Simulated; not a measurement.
# 1T-SbSI monolayer in a perpendicular field

Aim: how the 1T-SbSI monolayer screens a field along its normal, and what the field does to its bands. A positive field points along +c.

Method: plane-wave DFT, PBE-D3(BJ), built-in PAW (set soft_1); PAW set soft_1, in the first sound run; inputs show where later runs differ.

## 1. Starting point

The cell holds 3 atoms: 1 I, 1 Sb and 1 S. Its edges and angles: a = 4.137 Å, b = 4.137 Å, c = 36.772 Å, α = 90.0°, β = 90.0°, γ = 120.0°. Vacuum lies along c.

As a file:

```cif
data_structure
_symmetry_space_group_name_H-M 'P 1'
_symmetry_Int_Tables_number 1
_cell_length_a 4.1370
_cell_length_b 4.1370
_cell_length_c 36.7719
_cell_angle_alpha 90.000
_cell_angle_beta 90.000
_cell_angle_gamma 120.000
_cell_volume 545.03
loop_
_atom_site_label
_atom_site_type_symbol
_atom_site_fract_x
_atom_site_fract_y
_atom_site_fract_z
_atom_site_occupancy
I1 I 0.66667 0.33333 0.46095 1
Sb2 Sb 0.00000 0.00000 0.50979 1
S3 S 0.33333 0.66667 0.53905 1
```

## 2. Relaxation

The starting cell is a guess, so the in-plane lattice and the atoms are relaxed first, with the slab cut off from its images along the normal.

The input, input.yaml:

```yaml
crystal:
  lattice:
    - [4.137, 0.0, 0.0]
    - [-2.0685, 3.5827470955, 0.0]
    - [0.0, 0.0, 36.7719264483]
  atoms:
    - { symbol: I, position: [0.6666666667, 0.3333333333, 0.4609494698] }
    - { symbol: Sb, position: [0.0, 0.0, 0.5097938754] }
    - { symbol: S, position: [0.3333333333, 0.6666666667, 0.5390505302] }
  periodic: [true, true, false]
kpoints:
  mp_grid: { grid: [12, 12, 1] }
hamiltonian:
  xc: pbe
  dispersion: d3bj
  pseudopotentials: { kind: paw, paw: { folder: soft_1 } }
scf:
  occupations: { method: fermi_dirac, width: 0.05 }
  convergence: { dr2_threshold: 1.0e-09 }
relax:
  f_tol: 0.004
  max_steps: 90
  cell: {}
output:
  write_potential: true
  write_density: true
  volumetric_format: npy
```

Launch:

```sh
$ dft run input.yaml --threads 4 --pin off --max-ram 6144MiB --backend cpu --events-out ev --progress --plain --runs-dir out
```

Numbers of over 12 decimals in the logs are rounded to 6 here.

Log:

```text
Warning: relax.cell: scf.convergence.dr2_threshold = 1e-9 eV is looser than the 1.81064852721e-10 eV advised for a relaxation that steers and ends on the stress (1e-10 eV for each atom of the cell: 3, times the square of relax.cell.stress_2d_tol = 0.05 N/m over 12.9 Å (the atoms' height at the walk's start and 5 Å past either face), 3.884e-2 GPa, over a crystal's default 0.05). What an SCF threshold leaves in a stress goes as its square root, and in the free energy as the threshold itself, and one threshold admits the most on a small cell: [figures from the program's tests cut] Set scf.convergence.dr2_threshold to 1.81064852721e-10 eV or tighter. [rest of the remark cut]
Engine: dft, aarch64-unknown-linux-gnu
Pseudopotentials: kind: paw
Pseudopotential: I, paw, valence charge 17, recommended cutoff 420 eV (normal), soft_1/I.paw
Pseudopotential: Sb, paw, valence charge 15, recommended cutoff 420 eV (normal), soft_1/Sb.paw
Pseudopotential: S, paw, valence charge 6, recommended cutoff 420 eV (normal), soft_1/S.paw
Functional definition: PBE
  parameter kappa = 0.804
  parameter beta = 0.066725
  exchange = pbe_x(kappa = kappa, mu = beta*pi^2/3)
  correlation = pbe_c(beta = beta)
Crystal: 3 atoms, lattice volume = 545.027 Å³
Basis set: ecut = 420 eV, 10515 PW (Γ), exchange–correlation on 60×60×500 points (8 copies of the dense FFT grid, shifted against one another)
Bands: 23, of which v1, the nominal top of the filled ones, is band 19 counted from 1 (18 counted from 0)
Symmetry: 6 space group operations
Space group: P3m1 (ITA 156), of the structure as read, at distance tolerance 8.2e-5 Å
k-points: 19 of 144 (time reversal used)
Non-local potential: I, projectors of the file, l = 0: 2, l = 1: 2, l = 2: 2, l = 3: 1
Non-local potential: Sb, projectors of the file, l = 0: 2, l = 1: 2, l = 2: 2, l = 3: 1
Non-local potential: S, projectors of the file, l = 0: 2, l = 1: 2, l = 2: 1
PAW form: soft (Blöchl's): semilocal exchange-correlation on the pseudo side does not see the compensation charge
PAW one-centre angular grid: I, 590 points (default); XC on 64 Gauss nodes
PAW one-centre angular grid: Sb, 590 points (default); XC on 64 Gauss nodes
PAW one-centre angular grid: S, 110 points (default); XC on 64 Gauss nodes
Initial density: superposition of atomic densities (neutral atoms: chi_scale 0, normalization atom)
Initial wavefunctions: pseudopotential atomic-orbital guess
Functional: x = pbe(κ = 0.804, μ = 0.219515), c = pbe(β = 0.066725)
SCF iter   1: F=—  HF=-14901.366572 eV  |F-HF|=—  |Δ(HF+E_count)|=         —  Δρ=1.30e-2  dr2=2.59e0  ethr=3.10e-3  ⟨swp⟩=17.6  Hψ=3806  notcnv=0
preconditioner: auto → Resta (q_TF=auto, 1.750 Å⁻¹)  ε∞=1.5  [insulator: Δε(μ)=1.372 eV  Ē_g=9.396 eV  σ=0.050 eV  W_gap=1.00  n_scr=20 (ndim 8)  ℏωp=6.7 eV  f_vac=0.810  D(μ)=0.00/eV (n_scr^D=0)  ε∞_Penn≈1.5  vacuum switching on, ρ_ref=6.4e-3 e/Å³]
SCF iter   2: F=—  HF=-14901.426670 eV  |F-HF|=—  |Δ(HF+E_count)|=   6.01e-2  Δρ=1.16e-2  dr2=6.02e0  ethr=3.10e-3  ⟨swp⟩=5.8  Hψ=1166  notcnv=0  recentre
SCF iter   3: F=—  HF=-14900.934951 eV  |F-HF|=—  |Δ(HF+E_count)|=   4.92e-1  Δρ=6.35e-3  dr2=9.67e-1  ethr=3.10e-3  ⟨swp⟩=5.7  Hψ=1084  notcnv=0
SCF iter   4: F=—  HF=-14900.808852 eV  |F-HF|=—  |Δ(HF+E_count)|=   1.26e-1  Δρ=2.42e-3  dr2=2.55e-2  ethr=2.54e-3  ⟨swp⟩=3.7  Hψ=750  notcnv=0
SCF iter   5: F=—  HF=-14900.809121 eV  |F-HF|=—  |Δ(HF+E_count)|=   2.69e-4  Δρ=8.36e-4  dr2=4.97e-3  ethr=6.70e-5  ⟨swp⟩=3.3  Hψ=964  notcnv=0
SCF iter   6: F=—  HF=-14900.808290 eV  |F-HF|=—  |Δ(HF+E_count)|=   8.31e-4  Δρ=2.12e-4  dr2=3.78e-4  ethr=1.31e-5  ⟨swp⟩=3.3  Hψ=788  notcnv=0
SCF iter   7: F=—  HF=-14900.808310 eV  |F-HF|=—  |Δ(HF+E_count)|=   2.02e-5  Δρ=6.73e-5  dr2=2.90e-5  ethr=9.95e-7  ⟨swp⟩=2.8  Hψ=709  notcnv=0
SCF iter   8: F=—  HF=-14900.808313 eV  |F-HF|=—  |Δ(HF+E_count)|=   3.61e-6  Δρ=2.25e-5  dr2=3.58e-6  ethr=7.63e-8  ⟨swp⟩=2.8  Hψ=779  notcnv=0
SCF iter   9: F=—  HF=-14900.808302 eV  |F-HF|=—  |Δ(HF+E_count)|=   1.10e-5  Δρ=5.42e-6  dr2=2.45e-7  ethr=9.41e-9  ⟨swp⟩=2.7  Hψ=721  notcnv=0
SCF iter  10: F=—  HF=-14900.808302 eV  |F-HF|=—  |Δ(HF+E_count)|=   5.08e-8  Δρ=9.91e-7  dr2=2.19e-8  ethr=6.44e-10  ⟨swp⟩=3.4  Hψ=848  notcnv=0
SCF iter  11: F=-14900.808302 eV  HF=-14900.808302 eV  |F-HF|=4.00e-11  |Δ(HF+E_count)|=   5.33e-9  Δρ=2.77e-7  dr2=4.17e-10  ethr=2.63e-12  ⟨swp⟩=11.1  Hψ=3911  notcnv=0
SCF 1 converged in 11 iterations: F = -14900.808302 eV  dr2 = 4.17e-10
  greatest PAW one-centre occupation: 0.999 electrons in one spin orbital (limit 2), on the I atom at site 0 (counted from 0), in its partial waves of l = 2
relax step   1: F+E_penalty+E_count = -14900.80830249 eV  Δ(F+E_penalty+E_count) = +0.000e0 eV  max|allowed force component| = 1.819e0 eV/Å  Δτ_max = 0.0000 Å  P = +2.384 N/m  Ω = 545.027 Å³  fix = [c, alpha, beta]  reactions: c +0.000 N/m  (11 SCF iters, accepted)
Crystal: 3 atoms, lattice volume = 547.289 Å³
Initial density: handed on by an earlier stage of this run
Initial wavefunctions: those handed on with the density
iter 1 solved again at ethr=8.21e-4 eV; its pass at ethr=3.10e-3 eV (dr2=3.12e-1 eV) is discarded
SCF iter   1: F=—  HF=-14901.175484 eV  |F-HF|=—  |Δ(HF+E_count)|=         —  Δρ=2.90e-3  dr2=3.31e-1  ethr=8.21e-4  ⟨swp⟩=1.9  Hψ=3313  notcnv=0
preconditioner: auto → Resta (q_TF=auto, 1.749 Å⁻¹)  ε∞=1.6  [insulator: Δε(μ)=1.415 eV  Ē_g=8.783 eV  σ=0.050 eV  W_gap=1.00  n_scr=20 (ndim 8)  ℏωp=6.7 eV  f_vac=0.804  D(μ)=0.00/eV (n_scr^D=0)  ε∞_Penn≈1.6  vacuum switching on, ρ_ref=5.6e-3 e/Å³]
SCF iter   2: F=—  HF=-14901.322807 eV  |F-HF|=—  |Δ(HF+E_count)|=   1.47e-1  Δρ=5.69e-3  dr2=2.18e0  ethr=8.21e-4  ⟨swp⟩=5.9  Hψ=1318  notcnv=0  recentre
SCF iter   3: F=—  HF=-14901.142178 eV  |F-HF|=—  |Δ(HF+E_count)|=   1.81e-1  Δρ=1.53e-3  dr2=3.55e-2  ethr=8.21e-4  ⟨swp⟩=5.1  Hψ=1110  notcnv=0
SCF iter   4: F=—  HF=-14901.137801 eV  |F-HF|=—  |Δ(HF+E_count)|=   4.38e-3  Δρ=3.51e-4  dr2=9.58e-4  ethr=9.34e-5  ⟨swp⟩=3.6  Hψ=771  notcnv=0
SCF iter   5: F=—  HF=-14901.137603 eV  |F-HF|=—  |Δ(HF+E_count)|=   1.98e-4  Δρ=1.68e-4  dr2=1.21e-4  ethr=2.52e-6  ⟨swp⟩=3.7  Hψ=858  notcnv=0
SCF iter   6: F=—  HF=-14901.137615 eV  |F-HF|=—  |Δ(HF+E_count)|=   1.14e-5  Δρ=5.01e-5  dr2=3.46e-5  ethr=3.19e-7  ⟨swp⟩=2.5  Hψ=837  notcnv=0
SCF iter   7: F=—  HF=-14901.137598 eV  |F-HF|=—  |Δ(HF+E_count)|=   1.71e-5  Δρ=1.98e-5  dr2=2.26e-6  ethr=9.10e-8  ⟨swp⟩=3.2  Hψ=716  notcnv=0
SCF iter   8: F=—  HF=-14901.137587 eV  |F-HF|=—  |Δ(HF+E_count)|=   1.02e-5  Δρ=5.27e-6  dr2=3.49e-7  ethr=5.96e-9  ⟨swp⟩=3.1  Hψ=755  notcnv=0
[...]
SCF iter   7: F=—  HF=-14901.197135 eV  |F-HF|=—  |Δ(HF+E_count)|=   2.53e-5  Δρ=6.96e-6  dr2=6.47e-7  ethr=2.94e-8  ⟨swp⟩=3.4  Hψ=823  notcnv=0
SCF iter   8: F=—  HF=-14901.197120 eV  |F-HF|=—  |Δ(HF+E_count)|=   1.50e-5  Δρ=2.48e-6  dr2=3.93e-8  ethr=1.70e-9  ⟨swp⟩=3.1  Hψ=777  notcnv=0
SCF iter   9: F=—  HF=-14901.197120 eV  |F-HF|=—  |Δ(HF+E_count)|=   2.45e-8  Δρ=6.11e-7  dr2=1.24e-9  ethr=1.03e-10  ⟨swp⟩=3.2  Hψ=853  notcnv=0
SCF iter  10: F=-14901.197120 eV  HF=-14901.197120 eV  |F-HF|=9.82e-11  |Δ(HF+E_count)|=   3.21e-9  Δρ=1.01e-7  dr2=7.13e-11  ethr=2.63e-12  ⟨swp⟩=12.4  Hψ=3446  notcnv=0
SCF 3 converged in 10 iterations: F = -14901.197120 eV  dr2 = 7.13e-11
relax step   3: F+E_penalty+E_count = -14901.19712035 eV  Δ(F+E_penalty+E_count) = -5.953e-2 eV  max|allowed force component| = 2.060e-1 eV/Å  Δτ_max = 0.1271 Å  P = -0.846 N/m  Ω = 531.453 Å³  energy of the carried Pulay correction = +2.257e-4 eV  fix = [c, alpha, beta]  reactions: c +0.000 N/m  (10 SCF iters, accepted)
[...]
relax step   4: F+E_penalty+E_count = -14901.20680084 eV  Δ(F+E_penalty+E_count) = -9.680e-3 eV  max|allowed force component| = 7.988e-2 eV/Å  Δτ_max = 0.0220 Å  P = -0.445 N/m  Ω = 522.788 Å³  energy of the carried Pulay correction = +3.728e-4 eV  fix = [c, alpha, beta]  reactions: c +0.000 N/m  (9 SCF iters, accepted)
[...]
relax step   5: F+E_penalty+E_count = -14901.20907556 eV  Δ(F+E_penalty+E_count) = -2.275e-3 eV  max|allowed force component| = 4.470e-2 eV/Å  Δτ_max = 0.0002 Å  P = -0.101 N/m  Ω = 518.102 Å³  energy of the carried Pulay correction = +4.534e-4 eV  fix = [c, alpha, beta]  reactions: c +0.000 N/m  (8 SCF iters, accepted)
[...]
relax step   6: F+E_penalty+E_count = -14901.20941781 eV  Δ(F+E_penalty+E_count) = -3.423e-4 eV  max|allowed force component| = 6.892e-3 eV/Å  Δτ_max = 0.0064 Å  P = +0.003 N/m  Ω = 515.915 Å³  energy of the carried Pulay correction = +4.912e-4 eV  fix = [c, alpha, beta]  reactions: c +0.000 N/m  (8 SCF iters, accepted)
[...]
relax step   7: F+E_penalty+E_count = -14901.20942027 eV  Δ(F+E_penalty+E_count) = -2.459e-6 eV  max|allowed force component| = 3.302e-4 eV/Å  Δτ_max = 0.0005 Å  P = +0.001 N/m  Ω = 515.937 Å³  energy of the carried Pulay correction = +4.909e-4 eV  fix = [c, alpha, beta]  reactions: c +0.000 N/m  (7 SCF iters, accepted)
Basis set: ecut = 420 eV, 10107 PW (Γ), exchange–correlation on 54×54×500 points (8 copies of the dense FFT grid, shifted against one another)
Initial wavefunctions: pseudopotential atomic-orbital guess (no wavefunctions were taken with the density)
iter 1 solved again at ethr=4.85e-6 eV; its pass at ethr=3.10e-3 eV (dr2=1.84e-3 eV) is discarded
SCF iter   1: F=—  HF=-14901.209027 eV  |F-HF|=—  |Δ(HF+E_count)|=         —  Δρ=1.89e-5  dr2=5.52e-7  ethr=4.85e-6  ⟨swp⟩=5.3  Hψ=5252  notcnv=0
eigensolver tolerance schedule: the retry pair's looser diagonalisation over-reported the residual by 3334.76 of it (diagonalisation noise at an unbounded share of the residual, at the tolerance the schedule requests for it); recorded, not acted on — ethr = c·dr2/N_el stays at c = 1.0e-1
preconditioner: auto → Resta (q_TF=auto, 1.766 Å⁻¹)  ε∞=1.6  [insulator: Δε(μ)=1.645 eV  Ē_g=8.686 eV  σ=0.050 eV  W_gap=1.00  n_scr=20 (ndim 8)  ℏωp=6.9 eV  f_vac=0.797  D(μ)=0.00/eV (n_scr^D=0)  ε∞_Penn≈1.6  vacuum switching on, ρ_ref=5.5e-3 e/Å³]
SCF iter   2: F=—  HF=-14901.208990 eV  |F-HF|=—  |Δ(HF+E_count)|=   3.68e-5  Δρ=8.29e-6  dr2=3.01e-7  ethr=1.45e-9  ⟨swp⟩=5.1  Hψ=1478  notcnv=0
SCF iter   3: F=—  HF=-14901.208990 eV  |F-HF|=—  |Δ(HF+E_count)|=   2.38e-7  Δρ=6.43e-6  dr2=1.75e-6  ethr=7.92e-10  ⟨swp⟩=3.2  Hψ=895  notcnv=0  recentre
SCF iter   4: F=—  HF=-14901.208990 eV  |F-HF|=—  |Δ(HF+E_count)|=   1.08e-7  Δρ=2.82e-6  dr2=1.13e-7  ethr=7.92e-10  ⟨swp⟩=2.5  Hψ=599  notcnv=0
SCF iter   5: F=—  HF=-14901.208990 eV  |F-HF|=—  |Δ(HF+E_count)|=   8.21e-9  Δρ=1.15e-6  dr2=2.36e-9  ethr=2.96e-10  ⟨swp⟩=1.9  Hψ=560  notcnv=0
SCF iter   6: F=-14901.208990 eV  HF=-14901.208990 eV  |F-HF|=2.36e-10  |Δ(HF+E_count)|=   3.17e-9  Δρ=3.60e-7  dr2=1.82e-10  ethr=2.63e-12  ⟨swp⟩=17.8  Hψ=3938  notcnv=0
SCF 8 converged in 6 iterations: F = -14901.208990 eV  dr2 = 1.82e-10
relax step   8: F+E_penalty+E_count = -14901.20898991 eV  Δ(F+E_penalty+E_count) = +4.304e-4 eV  max|allowed force component| = 4.613e-4 eV/Å  Δτ_max = 0.0000 Å  P = -0.001 N/m  Ω = 515.937 Å³  fix = [c, alpha, beta]  reactions: c -0.000 N/m  stress off target by 6.14e-4 N/m on what of the cell is left free  SCF on the basis re-selected at this cell (its energy is not comparable with the rows above)  (6 SCF iters)
basis re-selected at this cell: Δ(F+E_penalty+E_count) = +4.304e-4 eV, ΔP = -0.001 N/m vs the last step (what re-selecting the basis moved, of the pressure what is left beyond the Pulay correction that the steps carried, after the strain that the cell walked since its last selection, with what the two solves' SCF thresholds leave and, on support functions, any second-order correction that the steps lacked; it is no measure of the basis error at this ecutwfc). The dense FFT grid was sized anew with the basis: this SCF ran on 27×27×250 points, the steps before it on 30×30×250, so part of this shift can come from that change (see relax.cell in the input reference). [rest of the remark cut]
SCF converged after 6 iterations
Free energy (F): -14901.208990 eV
Harris-Foulkes:  -14901.208990 eV  (|F-HF|=2.36e-10)
Internal energy: -14901.208990 eV  (E = F + TS)
E sigma→0 (E₀):  -14901.208990 eV
Entropy (-TS):   -0.000000 eV (-0.000 meV/atom)
Fermi energy:    -4.954691 eV
--- Per-component energies (eV) ---
  E_band       = -1046.855175
  E_kinetic    = 424.175048
  E_local      = -74094.597456  (includes V_loc(G=0)·N_el)
  E_nonlocal   = 536.487303
  E_hartree    = 36528.552086
  E_xc         = -295.983129
  E_vxc        = -284.496748  (∫ρ·V_xc dr)
  E_paw        = -9930.214485  (= ΣΔE_a)
  E_vpaw       = -685.525412  (= ΣTr[D̂ρ^β])
  E_aug_tail   = -0.002350  (compensation charges beyond the density's cutoff)
  E_ewald      = 31931.145826
  E_disp       = -0.771832  (pairwise vdW)
  E_smearing   = -0.000000  (= −TS)
  E_closure    = -0.000000  (closes the sum)
  Σ components = -14901.208990   (vs F -14901.208990, Δ=0.00e0)
--- Forces (eV/Å), atoms counted from 1 ---
  atom   1  I      0.00000000     0.00000000    -0.00024001
  atom   2  Sb     0.00000000     0.00000000    -0.00022232
  atom   3  S     -0.00000000    -0.00000000     0.00046078
  max |Σ_I F_I| component: 1.54e-6 eV/Å
--- 2D stress c σ (N/m, compression-positive) ---
       -0.000614       0.000000       0.000000
        0.000000      -0.000614       0.000000
        0.000000       0.000000      -0.000000
  P = ½ c Tr σ = -0.0006 N/m
--- Band table (eV; the first three rows and the last of 19) ---
  k-point 0: bands = [... 15 lower, -7.7867, -6.4956, -6.3718, -6.3718, -4.2042, -3.5008, -3.5008, -0.6977]
  k-point 1: bands = [... 15 lower, -7.7099, -6.7787, -6.4007, -6.1490, -4.0359, -3.4496, -3.3823, -0.5937]
  k-point 2: bands = [... 15 lower, -7.7644, -7.3861, -6.4929, -5.8719, -4.0027, -3.0936, -2.9976, -0.3773]
  k-point 18: bands = [... 15 lower, -9.3738, -7.5425, -7.5190, -6.2641, -2.6607, -2.5728, -2.1413, 1.2947]
  the weakly bound empty levels are not read free of the cell's end (no_gap_told)
--- Relaxed structure (7 steps of the walk, 7 accepted, 1 SCFs on fresh bases) ---
  F+E_penalty+E_count = -14901.20898991 eV   max|allowed force component| = 4.613e-4 eV/Å   (the final SCF, on the basis selected at the relaxed cell)
  cell:  # Å, volume = 515.9373 Å³
    - [4.025084176073, 0.0, 0]
    - [-2.012542, 3.485825, 0]
    - [0, 0, 36.7719264483]
  atoms:
    - { symbol: I, position: [0.666667, 0.333333, 0.452255] }
    - { symbol: Sb, position: [0, 0, 0.510657] }
    - { symbol: S, position: [0.333333, 0.666667, 0.546882] }
```

It took 56 s on 4 threads of Arm Neoverse V1, shared host; peak memory 0.85 GiB.

The steps of the relaxation:

| step | energy less that of the first step (eV) | largest force component (eV/Å) | volume (Å³) |
| --- | --- | --- | --- |
| 1 | 0.0000 | 1.8188 | 545.03 |
| 2 | -0.3293 | 0.5067 | 547.29 |
| 3 | -0.3888 | 0.2060 | 531.45 |
| 4 | -0.3985 | 0.0799 | 522.79 |
| 5 | -0.4008 | 0.0447 | 518.10 |
| 6 | -0.4011 | 0.0069 | 515.92 |
| 7 | -0.4011 | 0.0003 | 515.94 |
| 8* | -0.4007 | 0.0005 | 515.94 |

Relaxation steps marked * repeat the geometry before them on a plane-wave basis chosen anew for their cell, so energy and pressure can jump there.

The run keeps the 6 symmetry operations that it works with, so distortions that break them were not tested.

| cell as run | before | after | change |
| --- | --- | --- | --- |
| a (Å) | 4.137 | 4.025 | -2.7 % |
| b (Å) | 4.137 | 4.025 | -2.7 % |

The atoms that moved most (Å, along periodic axes as changes of fractional coordinates times the final cell, across vacuum about the mean position):

| atom | dx | dy | dz | length |
| --- | --- | --- | --- | --- |
| I1 | 0.000 | 0.000 | -0.320 | 0.320 |
| S3 | 0.000 | 0.000 | 0.288 | 0.288 |
| Sb2 | 0.000 | 0.000 | 0.032 | 0.032 |

The relaxed structure:

```cif
data_structure
_symmetry_space_group_name_H-M 'P 1'
_symmetry_Int_Tables_number 1
_cell_length_a 4.0251
_cell_length_b 4.0251
_cell_length_c 36.7719
_cell_angle_alpha 90.000
_cell_angle_beta 90.000
_cell_angle_gamma 120.000
_cell_volume 515.94
loop_
_atom_site_label
_atom_site_type_symbol
_atom_site_fract_x
_atom_site_fract_y
_atom_site_fract_z
_atom_site_occupancy
I1 I 0.66667 0.33333 0.45225 1
Sb2 Sb 0.00000 0.00000 0.51066 1
S3 S 0.33333 0.66667 0.54688 1
```

The lattice constant a goes from 4.137 to 4.025 Å.

(Continued in part 2 of 4.)

[Logs are printed without paths, hosts, clocks, repeated set-up lines and the standing remarks that a program may print on its own settings, such as how far it seeks lower states.]

[Hosts, paths, dates, database ids (printed as entryN), source tags and the programs' standing remarks are cut or masked in the printed files.]

[Maps of the electrostatic potential energy from the program leave out the sawtooth potential of an applied field or a dipole correction, so their vacuum need not be flat; planar profiles and work functions include it.]
